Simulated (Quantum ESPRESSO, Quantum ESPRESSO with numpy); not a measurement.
# Carriers in Ca2SeO (invented, started as CuAu-ordered zincblende), part 6 of 6

Aim: where do the bands of Ca2SeO (invented, started as CuAu-ordered zincblende) have their extrema, how heavy are electrons and holes, and what Seebeck coefficient follows?

Quantum ESPRESSO 7.5; DFT PBEsol, scalar-relativistic, plane waves, GBRV ultrasoft pseudopotentials.

So far, gap on the ground-state mesh (eV): step 2 (a first look on a coarse mesh) 2.18; step 3 (relaxation) 1.83. The relaxed cell has a = 4.569, c = 3.948 Å (conventional setting).

## (7) Effective masses

The curvature is taken from levels at small steps around each extremum, in 13 directions and at two step lengths.

bands.in reads:

```
 &control
  verbosity = 'high'
    calculation='bands',
    prefix='x',
    outdir='./tmp',
    pseudo_dir='./pseudo',
 /
 &system
  nbnd = 26
    ibrav=0,
    nat=4,
    ntyp=3,
    ecutwfc=45.0,
    ecutrho=270.0,
    occupations='fixed',
 /
 &electrons
  diago_full_acc = .true.
  diago_thr_init = 1.0d-9
    conv_thr=1.0d-12,
    mixing_beta=0.7,
    electron_maxstep=100,
 /
ATOMIC_SPECIES
 O      15.9990  O.upf
 Se     78.9710  Se.upf
 Ca     40.0780  Ca.upf
CELL_PARAMETERS angstrom
     4.569271636    0.000000000    0.000000000
     0.000000000    4.569271636    0.000000000
     0.000000000    0.000000000    3.947503825
ATOMIC_POSITIONS crystal
 O      0.000000000   0.000000000   0.000000000
 Se     0.500000000   0.500000000   0.500000000
 Ca     0.000000000   0.500000000   0.000000000
 Ca     0.500000000   0.000000000   1.000000000
K_POINTS crystal
 159
   0.000000000  0.000000000  0.000000000 1
   0.005817777  0.000000000  0.000000000 1
   0.000000000  0.005817777  0.000000000 1
   0.000000000  0.000000000  0.005026118 1
   0.004113790  0.004113790  0.000000000 1
   0.004113790 -0.004113790  0.000000000 1
   0.004113790  0.000000000  0.003554002 1
   0.004113790  0.000000000 -0.003554002 1
      [... 151 more points cut here ...]
```

Launch:

```bash
OMP_NUM_THREADS=1 mpirun -n 4 pw.x -nk 4 -in bands.in > bands.out
```

The program printed:

```text
[banner, memory and clock lines left out]
Program PWSCF v.7.5

     Atomic positions and unit cell read from directory:
     ./tmp/x.save/

     Message from routine setup:
     using ibrav=0 with symmetry is DISCOURAGED, use correct ibrav instead

     G-vector sticks info

     bravais-lattice index     =            0
     lattice parameter (alat)  =       8.6347  a.u.
     unit-cell volume          =     556.1771 (a.u.)^3
     number of atoms/cell      =            4
     number of atomic types    =            3
     number of electrons       =        32.00
     number of Kohn-Sham states=           26
     kinetic-energy cutoff     =      45.0000  Ry
     charge density cutoff     =     270.0000  Ry
     Exchange-correlation= SLA  PW   PSX  PSC
                           (   1   4  10   8   0   0   0)

     celldm(1)=   8.634672  celldm(2)=   0.000000  celldm(3)=   0.000000
     celldm(4)=   0.000000  celldm(5)=   0.000000  celldm(6)=   0.000000

     crystal axes: (cart. coord. in units of alat)
               a(1) = (   1.000000   0.000000   0.000000 )
               a(2) = (   0.000000   1.000000   0.000000 )
               a(3) = (   0.000000   0.000000   0.863924 )

     reciprocal axes: (cart. coord. in units 2 pi/alat)
               b(1) = (  1.000000  0.000000  0.000000 )
               b(2) = (  0.000000  1.000000  0.000000 )
               b(3) = (  0.000000  0.000000  1.157509 )

     PseudoPot. # 1 for O  read from file:
     ./pseudo/O.upf
     Pseudo is Ultrasoft + core correction, Zval =  6.0
     Using radial grid of  737 points,  5 beta functions with:
                l(1) =   0
                l(2) =   0
                l(3) =   1
                l(4) =   1
                l(5) =   2
     Q(r) pseudized with  8 coefficients,  rinner =    0.900   0.900   0.900
                                                       0.900   0.900

     PseudoPot. # 2 for Se read from file:
     ./pseudo/Se.upf
     Pseudo is Ultrasoft + core correction, Zval =  6.0
     Using radial grid of  877 points,  6 beta functions with:
                l(1) =   0
                l(2) =   0
                l(3) =   1
                l(4) =   1
                l(5) =   2
                l(6) =   2
     Q(r) pseudized with  8 coefficients,  rinner =    1.300   1.300   1.300
                                                       1.300   1.300

     PseudoPot. # 3 for Ca read from file:
     ./pseudo/Ca.upf
     Pseudo is Ultrasoft + core correction, Zval = 10.0
     Using radial grid of  845 points,  6 beta functions with:
                l(1) =   0
                l(2) =   0
                l(3) =   1
                l(4) =   1
                l(5) =   2
                l(6) =   2
     Q(r) pseudized with  8 coefficients,  rinner =    1.500   1.500   1.500
                                                       1.500   1.500

     atomic species   valence    mass     pseudopotential
     O                 6.00    15.99900     O ( 1.00)
     Se                6.00    78.97100     Se( 1.00)
     Ca               10.00    40.07800     Ca( 1.00)

     16 Sym. Ops., with inversion, found

   Cartesian axes

     site n.     atom                  positions (alat units)
         1        O      tau(   1) = (   0.0000000   0.0000000   0.0000000  )
         2        Se     tau(   2) = (   0.5000000   0.5000000   0.4319620  )
         3        Ca     tau(   3) = (   0.0000000   0.5000000   0.0000000  )
         4        Ca     tau(   4) = (   0.5000000   0.0000000   0.8639241  )

   Crystallographic axes

     site n.     atom                  positions (cryst. coord.)
         1        O      tau(   1) = (  0.0000000  0.0000000  0.0000000  )
         2        Se     tau(   2) = (  0.5000000  0.5000000  0.5000000  )
         3        Ca     tau(   3) = (  0.0000000  0.5000000  0.0000000  )
         4        Ca     tau(   4) = (  0.5000000  0.0000000  1.0000000  )

     number of k points=   159
                       cart. coord. in units 2pi/alat
        k(    1) = (   0.0000000   0.0000000   0.0000000), wk =   0.0125786
        k(    2) = (   0.0058178   0.0000000   0.0000000), wk =   0.0125786
        k(    3) = (   0.0000000   0.0058178   0.0000000), wk =   0.0125786
        k(    4) = (   0.0000000   0.0000000   0.0058178), wk =   0.0125786
        k(    5) = (   0.0041138   0.0041138   0.0000000), wk =   0.0125786
        k(    6) = (   0.0041138  -0.0041138   0.0000000), wk =   0.0125786
        [...]

                       cryst. coord.
        k(    1) = (   0.0000000   0.0000000   0.0000000), wk =   0.0125786
        k(    2) = (   0.0058178   0.0000000   0.0000000), wk =   0.0125786
        k(    3) = (   0.0000000   0.0058178   0.0000000), wk =   0.0125786
        k(    4) = (   0.0000000   0.0000000   0.0050261), wk =   0.0125786
        k(    5) = (   0.0041138   0.0041138   0.0000000), wk =   0.0125786
        k(    6) = (   0.0041138  -0.0041138   0.0000000), wk =   0.0125786
        [...]

     Dense  grid:    41667 G-vectors     FFT dimensions: (  45,  45,  40)

     Smooth grid:    22707 G-vectors     FFT dimensions: (  40,  40,  32)

     Dynamical RAM for                 wfc:       1.12 MB

     Dynamical RAM for     wfc (w. buffer):       1.12 MB

     Dynamical RAM for           str. fact:       1.91 MB

     Dynamical RAM for           local pot:       0.00 MB

     Dynamical RAM for          nlocal pot:       2.90 MB

     Dynamical RAM for                qrad:       3.96 MB

     Dynamical RAM for          rho,v,vnew:       3.76 MB

     Dynamical RAM for           G-vectors:       2.56 MB

     Dynamical RAM for          h,s,v(r/c):       0.12 MB

     Dynamical RAM for          <psi|beta>:       0.03 MB

     Dynamical RAM for                 psi:       2.25 MB

     Dynamical RAM for                hpsi:       2.25 MB

     Dynamical RAM for                spsi:       2.25 MB

     Dynamical RAM for      wfcinit/wfcrot:       2.27 MB

     Dynamical RAM for           addusdens:      30.36 MB

     Check: negative core charge=   -0.000002

     The potential is recalculated from file :
     ./tmp/x.save/charge-density

     Starting wfcs are   28 randomized atomic wfcs

     Band Structure Calculation
     Davidson diagonalization with overlap

     Computing kpt #:     1  of    40 on this pool

     Computing kpt #:     2  of    40 on this pool

     Computing kpt #:     3  of    40 on this pool

     Computing kpt #:     4  of    40 on this pool

     Computing kpt #:     5  of    40 on this pool

     Computing kpt #:     6  of    40 on this pool

     Computing kpt #:     7  of    40 on this pool

     Computing kpt #:     8  of    40 on this pool

     Computing kpt #:     9  of    40 on this pool

     Computing kpt #:    10  of    40 on this pool

     Computing kpt #:    11  of    40 on this pool

     Computing kpt #:    12  of    40 on this pool

     Computing kpt #:    13  of    40 on this pool

     Computing kpt #:    14  of    40 on this pool

     Computing kpt #:    15  of    40 on this pool

     Computing kpt #:    16  of    40 on this pool

[...]
Computing kpt #:    33  of    40 on this pool

     Computing kpt #:    34  of    40 on this pool

     Computing kpt #:    35  of    40 on this pool

     Computing kpt #:    36  of    40 on this pool

     Computing kpt #:    37  of    40 on this pool

     Computing kpt #:    38  of    40 on this pool

     Computing kpt #:    39  of    40 on this pool

     Computing kpt #:    40  of    40 on this pool

     ethr =  1.00E-09,  avg # of iterations = 42.6

     End of band structure calculation

          k = 0.0000 0.0000 0.0000 (  2771 PWs)   bands (ev):

   -32.6417 -32.5293 -14.0132 -14.0132 -13.7907 -13.6720 -13.4891 -13.4891
    -9.0511  -5.5488   4.8373   4.8373   5.4087   6.0667   6.0667   6.2705
     8.0994   9.3598   9.4801   9.7757  10.6845  10.6845  13.1022  13.1022
    13.6329  13.6404

          k = 0.0058 0.0000 0.0000 (  2783 PWs)   bands (ev):

   -32.6417 -32.5293 -14.0132 -14.0132 -13.7907 -13.6720 -13.4892 -13.4891
    -9.0509  -5.5488   4.8368   4.8374   5.4086   6.0659   6.0665   6.2703
     8.0997   9.3603   9.4809   9.7762  10.6846  10.6851  13.1020  13.1025
    13.6329  13.6405

          k = 0.0000 0.0058 0.0000 (  2783 PWs)   bands (ev):

   -32.6417 -32.5293 -14.0132 -14.0132 -13.7907 -13.6720 -13.4892 -13.4891
    -9.0509  -5.5488   4.8368   4.8374   5.4086   6.0659   6.0665   6.2703
     8.0997   9.3603   9.4809   9.7762  10.6846  10.6851  13.1020  13.1025
    13.6329  13.6405

          k = 0.0000 0.0000 0.0058 (  2771 PWs)   bands (ev):

   -32.6417 -32.5293 -14.0132 -14.0132 -13.7907 -13.6720 -13.4891 -13.4891
    -9.0511  -5.5487   4.8373   4.8373   5.4076   6.0666   6.0666   6.2697
     8.1007   9.3598   9.4813   9.7761  10.6849  10.6849  13.1020  13.1020
    13.6329  13.6405

     [... levels at further points cut ...]
          k = 0.0336-0.5336-0.6123 (  2850 PWs)   bands (ev):

   -32.5856 -32.5739 -13.9331 -13.8662 -13.8382 -13.8280 -13.8065 -13.5935
    -8.4634  -5.1014   3.0725   3.8602   4.5422   4.7834   5.4355   6.0453
    10.5937  10.6400  10.7647  11.9215  12.0989  12.5105  12.8010  12.8367
    13.1393  14.1128

     XML data file, pseudopotentials, collected wavefunctions
```

Elapsed: 54 s, on 4 MPI ranks of Arm Neoverse V1, shared host; peak memory 0.09 GiB.

This step gave:

```yaml
gap: 1.829 eV
least_direct_gap_at_the_extrema: 1.829 eV
```

Principal masses from central differences at 0.008 and 0.03 1/Å; none where several bands meet, where no mass tensor could be fitted or where the gap at the point is too small for a parabola; 0.04 and 0.08 1/Å away from Γ, extrapolated to zero step, since the plane-wave count jumps with k. Band extrema:

```csv
band,point,k1,k2,k3,valleys in the zone,degeneracy,E - E_VBM (eV),direct gap there (eV),m1 (m_e),m2 (m_e),m3 (m_e),DOS mass of one valley (m_e),conductivity mass (m_e),non-parabolicity (1/eV)
conduction,Γ,0,0,0,1,1,1.829,1.829,0.177,0.739,0.739,0.459,0.359,-
valence,Γ,0,0,0,1,1,0,1.829,0.295,1.05,1.05,0.688,0.567,-
valence,R,0,-0.5,-0.5,2,1,-0.2022,4.512,0.704,1.13,1.6,1.09,1.03,-
```

Cartesian directions of the cell. Directional masses, by row:

```csv
band,point,branch from the edge,offset from the edge (eV),m along 100 (m_e),m along 010 (m_e),m along 001 (m_e),m along 110 (m_e),m along 101 (m_e),m along 011 (m_e),m along 111 (m_e)
conduction,Γ,1,0,0.739,0.739,0.177,0.738,0.286,0.286,0.359
valence,Γ,1,0,1.05,1.05,0.295,1.05,0.461,0.461,0.566
valence,R,1,0,0.704,1.6,1.13,0.978,0.869,1.33,1.03
```

Band alignment, in eV, zero at the valence-band maximum:

```csv
,energy (eV)
conduction Γ,1.83
valence Γ,0.00
valence R,-0.20
```

The refined gap is 1.829 eV, within a few meV of the value on the ground-state mesh.

## (8) Transport from the interpolated bands

The bands are interpolated by star functions and summed on a fine mesh. With rigid bands and one relaxation time τ, the Seebeck coefficient is free of τ and the conductivities scale with it.

This step: DFT PBEsol, scalar-relativistic, plane waves, GBRV ultrasoft pseudopotentials (Quantum ESPRESSO with numpy post-processing).

This step gave:

```yaml
hole_density_of_states_mass_at_300_k: 0.798 m_e, all valleys
electron_density_of_states_mass_at_300_k: 0.464 m_e, all valleys; rough where light
gap_used: 1.829 eV
```

Rigid bands, constant relaxation time; rows that the mesh does not resolve are left out; y agrees with x. Transport, by row, the first 40 of 48 rows:

```csv
T (K),"doping (cm^-3, + holes)",mu - E_VBM (eV),S x (uV/K),S z (uV/K),sigma/tau x (1/(Ω m s)),sigma/tau z (1/(Ω m s)),kappa_e/tau x (W/(m K s)),kappa_e/tau z (W/(m K s)),S² sigma/tau x (W/(m K² s)),S² sigma/tau z (W/(m K² s)),"R_H, B along z (cm³/C)",Lorenz number (1e-8 V²/K²),conductivity mass (m_e),minority/majority carriers,mean S with tau ~ 1/DOS (uV/K)
300,-1.00e21,2.454,-17.3,-17,2.61e19,9.80e19,1.89e14,7.19e14,7.76e9,2.84e10,-0.00614,2.44,0.563,1.00e-43,-6
300,-3.00e20,2.14,-35.6,-33.2,9.08e18,3.62e19,6.53e13,2.60e14,1.15e10,3.99e10,-0.0208,2.39,0.467,6.50e-38,-16.3
300,-1.00e20,1.986,-66.3,-64,3.30e18,1.39e19,2.26e13,9.44e13,1.45e10,5.70e10,-0.0625,2.27,0.412,7.80e-35,-37.3
300,-3.00e19,1.895,-127.7,-126.2,1.04e18,4.50e18,6.52e12,2.77e13,1.70e10,7.16e10,-0.208,2.06,0.385,8.80e-33,-89.2
300,-1.00e19,1.846,-205,-203.6,3.55e17,1.54e18,2.08e12,8.90e12,1.49e10,6.37e10,-0.626,1.94,0.376,1.80e-31,-161
300,-3.00e18,1.807,-301.7,-300.1,1.07e17,4.66e17,6.09e11,2.62e12,9.77e9,4.20e10,-2.09,1.88,0.372,2.60e-30,-254.9
300,-1.00e18,1.776,-394.2,-392.5,3.59e16,1.56e17,2.01e11,8.69e11,5.58e9,2.40e10,-6.27,1.86,0.371,2.60e-29,-346.5
300,-1.00e17,1.716,-591.7,-589.8,3.59e15,1.56e16,2.01e10,8.66e10,1.26e9,5.44e9,-62.7,1.85,0.371,2.70e-27,-543.6
300,1.00e17,0.134,677.1,646,2.17e15,5.93e15,1.44e10,2.78e10,9.96e8,2.47e9,63.7,1.84,0.823,2.70e-27,590
300,1.00e18,0.0741,479.4,448.1,2.17e16,5.90e16,1.44e11,2.77e11,4.98e9,1.19e10,6.37,1.84,0.826,2.60e-29,392.3
300,3.00e18,0.0449,386.2,354.6,6.48e16,1.75e17,4.34e11,8.29e11,9.67e9,2.21e10,2.12,1.85,0.831,2.80e-30,299.2
300,1.00e19,0.0109,287.5,254.8,2.14e17,5.66e17,1.45e12,2.73e12,1.77e10,3.67e10,0.637,1.89,0.851,2.30e-31,200.8
300,3.00e19,-0.0252,205.3,170.1,6.26e17,1.56e18,4.41e12,7.94e12,2.64e10,4.51e10,0.213,1.99,0.902,1.90e-32,119.3
300,1.00e20,-0.0781,134.8,93.6,1.97e18,4.09e18,1.53e13,2.39e13,3.58e10,3.58e10,0.0641,2.26,1.05,7.30e-34,47.7
300,3.00e20,-0.147,105.4,54.3,5.45e18,7.84e18,4.86e13,5.75e13,6.06e10,2.32e10,0.022,2.75,1.35,1.70e-35,2.7
300,1.00e21,-0.236,97.2,59.5,1.80e19,1.49e19,1.38e14,1.15e14,1.70e11,5.27e10,0.00814,2.56,1.66,1.60e-37,-4.6
600,-1.00e21,2.45,-34.5,-34.5,2.58e19,9.77e19,3.68e14,1.40e15,3.07e10,1.16e11,-0.00614,2.39,0.566,2.00e-22,-12.9
600,-3.00e20,2.132,-69.5,-65.3,8.99e18,3.56e19,1.22e14,4.84e14,4.34e10,1.52e11,-0.0208,2.27,0.473,3.10e-19,-34.9
600,-1.00e20,1.97,-122.9,-118.5,3.22e18,1.34e19,4.08e13,1.65e14,4.87e10,1.88e11,-0.0626,2.07,0.426,2.10e-17,-78.2
600,-3.00e19,1.863,-205.4,-201.7,1.01e18,4.26e18,1.18e13,4.85e13,4.24e10,1.73e11,-0.209,1.92,0.404,5.70e-16,-154.9
600,-1.00e19,1.792,-292.9,-289.4,3.40e17,1.45e18,3.88e12,1.59e13,2.91e10,1.21e11,-0.627,1.86,0.398,6.70e-15,-240.1
600,-3.00e18,1.725,-393.9,-390.5,1.02e17,4.37e17,1.15e12,4.75e12,1.59e10,6.66e10,-2.09,1.83,0.395,8.20e-14,-340.3
600,-1.00e18,1.666,-487.8,-484.4,3.42e16,1.46e17,3.84e11,1.58e12,8.14e9,3.42e10,-6.27,1.83,0.394,7.60e-13,-433.9
600,-1.00e17,1.547,-685.9,-682.5,3.42e15,1.46e16,3.84e10,1.58e11,1.61e9,6.80e9,-62.7,1.82,0.394,7.70e-11,-631.8
600,1.00e17,0.3429,849.3,766.2,1.90e15,3.35e15,3.66e10,3.57e10,1.37e9,1.97e9,69.8,2.54,1.18,7.70e-11,697.3
600,1.00e18,0.2237,651.2,568,1.90e16,3.35e16,3.66e11,3.56e11,8.05e9,1.08e10,6.98,2.54,1.18,7.70e-13,499.1
600,3.00e18,0.1666,557.1,473.8,5.69e16,9.99e16,1.10e12,1.07e12,1.77e10,2.24e10,2.33,2.54,1.19,8.50e-14,404.8
600,1.00e19,0.1032,455.5,371.8,1.89e17,3.28e17,3.65e12,3.54e12,3.92e10,4.53e10,0.7,2.56,1.2,7.50e-15,302.5
600,3.00e19,0.0434,366.6,282,5.63e17,9.40e17,1.08e13,1.04e13,7.57e10,7.48e10,0.235,2.59,1.23,7.90e-16,211.9
600,1.00e20,-0.028,280.2,193.9,1.84e18,2.74e18,3.50e13,3.27e13,1.44e11,1.03e11,0.0718,2.67,1.32,5.90e-17,120.3
600,3.00e20,-0.1037,220,135.1,5.31e18,6.23e18,9.53e13,8.34e13,2.57e11,1.14e11,0.0252,2.71,1.51,4.60e-18,51.7
600,1.00e21,-0.2012,167.9,101.5,1.69e19,1.33e19,2.50e14,1.77e14,4.76e11,1.37e11,0.00847,2.39,1.8,2.10e-19,8.5
900,-1.00e21,2.441,-51.1,-51.3,2.55e19,9.68e19,5.25e14,2.03e15,6.65e10,2.55e11,-0.00612,2.31,0.572,4.90e-15,-19.7
900,-3.00e20,2.118,-100.2,-95.6,8.83e18,3.48e19,1.71e14,6.75e14,8.87e10,3.18e11,-0.0208,2.15,0.483,1.10e-12,-55.4
900,-1.00e20,1.943,-166.7,-161.2,3.14e18,1.28e19,5.68e13,2.27e14,8.71e10,3.33e11,-0.0627,1.98,0.443,3.00e-11,-113.7
900,-3.00e19,1.814,-257.5,-252.2,9.69e17,4.03e18,1.68e13,6.71e13,6.42e10,2.56e11,-0.209,1.88,0.425,5.30e-10,-200.8
900,-1.00e19,1.718,-348,-342.8,3.26e17,1.36e18,5.55e12,2.22e13,3.95e10,1.60e11,-0.627,1.84,0.42,5.50e-9,-290.1
900,-3.00e18,1.62,-450.3,-445.1,9.82e16,4.10e17,1.66e12,6.66e12,1.99e10,8.13e10,-2.09,1.83,0.418,6.40e-8,-391.8
900,-1.00e18,1.534,-544.5,-539.4,3.28e16,1.37e17,5.53e11,2.22e12,9.71e9,3.99e10,-6.28,1.82,0.417,5.90e-7,-485.9
900,-1.00e17,1.355,-742.6,-737.6,3.28e15,1.37e16,5.58e10,2.22e11,1.81e9,7.46e9,-62.8,1.83,0.417,5.90e-5,-684.1
```

Mean of the diagonal. The Seebeck coefficient by p-type doping:

```csv
p-type doping (cm^-3),300 K (μV/K),600 K (μV/K),900 K (μV/K)
1.0e17,667,822,934
1.0e18,469,624,736
3.0e18,376,529,641
1.0e19,277,428,538
3.0e19,194,338,446
1.0e20,121,251,348
3.0e20,88.4,192,268
1.0e21,84.7,146,194
```

The density of states by energy, zero at the valence-band maximum; read off at these points:

```csv
energy (eV),density of states (states/eV/cell)
-1.50,11.3
-1.40,7.28
-1.30,5.77
-1.20,4.45
-1.10,3.89
-1.04,3.98
-1.00,3.92
-0.90,4.48
-0.84,4.81
-0.80,4.26
-0.70,4.07
-0.60,4.87
-0.54,6.70
-0.50,5.73
-0.40,4.83
-0.30,1.88
-0.20,0.503
-0.10,0.192
0.00,0.01
0.10,0
0.20,0
0.30,0
0.40,0
0.50,0
0.60,0
0.70,0
0.80,0
0.90,0
1.00,0
1.10,0
1.20,0
1.30,0
1.40,0
1.50,0
1.60,0
1.70,0
1.80,0
1.90,0.0430
2.00,0.071
2.10,0.121
2.20,0.136
2.30,0.175
2.40,0.233
2.50,0.273
2.60,0.281
2.70,0.345
2.80,0.401
2.90,0.489
3.00,0.555
3.10,0.62
3.20,0.85
3.30,1.03
```

Settings: bands on 12×12×14 points, 1445 star functions (5 a point), sums on 70×70×81; no shift of the gap.

The thermal density-of-states mass of electrons, 0.46 mₑ, agrees with 0.46 mₑ from the curvature and the valley count.

## (9) Outcome

```json
{
 "gap": "1.829 eV, direct",
 "valence-band maximum": "Γ",
 "conduction-band minimum": "Γ",
 "electron masses (mₑ)": "0.177, 0.739, 0.739",
 "hole masses (mₑ)": "0.295, 1.05, 1.05",
 "Seebeck coefficient at 300 K, n-type 1e19 cm⁻³ (x, y, z)": "-205, -205, -204 µV/K",
 "Seebeck coefficient at 300 K, p-type 1e19 cm⁻³ (x, y, z)": "288, 288, 255 µV/K"
}
```

In words: Ca2SeO (invented, started as CuAu-ordered zincblende) has a direct gap of 1.83 eV at this level, from Γ to Γ, with conductivity masses of 0.36 mₑ (from the curvature) for electrons and 0.57 mₑ for holes. The conduction valley is strongly anisotropic: its heaviest mass is 4.2 times its lightest. At 1e20 cm⁻³ and 300 K the power factor over τ is larger for holes, by a factor of 1.2; equal relaxation times are assumed, which favours heavy bands. Between 1e17 and 1e18 cm⁻³ the Seebeck coefficient of holes falls by 198 µV/K, the (k/e) ln 10 = 198 µV/K a decade of a non-degenerate gas. Semilocal functionals usually give gaps that are too small, and light masses that are too light along with them. Spin–orbit coupling is left out, which can shift and split bands of the heavier elements. The structure was built on a prototype and is not known to exist; its stability against other structures was not tested. The relaxation ended in space group P4/mmm.

[Launcher and loader lines and one remark on files are left out of these logs.]

[Logs are printed without paths, hosts, clocks, repeated set-up lines and the standing remarks that a program may print on its own settings, such as how far it seeks lower states.]

[Hosts, paths, dates, database ids (printed as entryN), source tags and the programs' standing remarks are cut or masked in the printed files.]
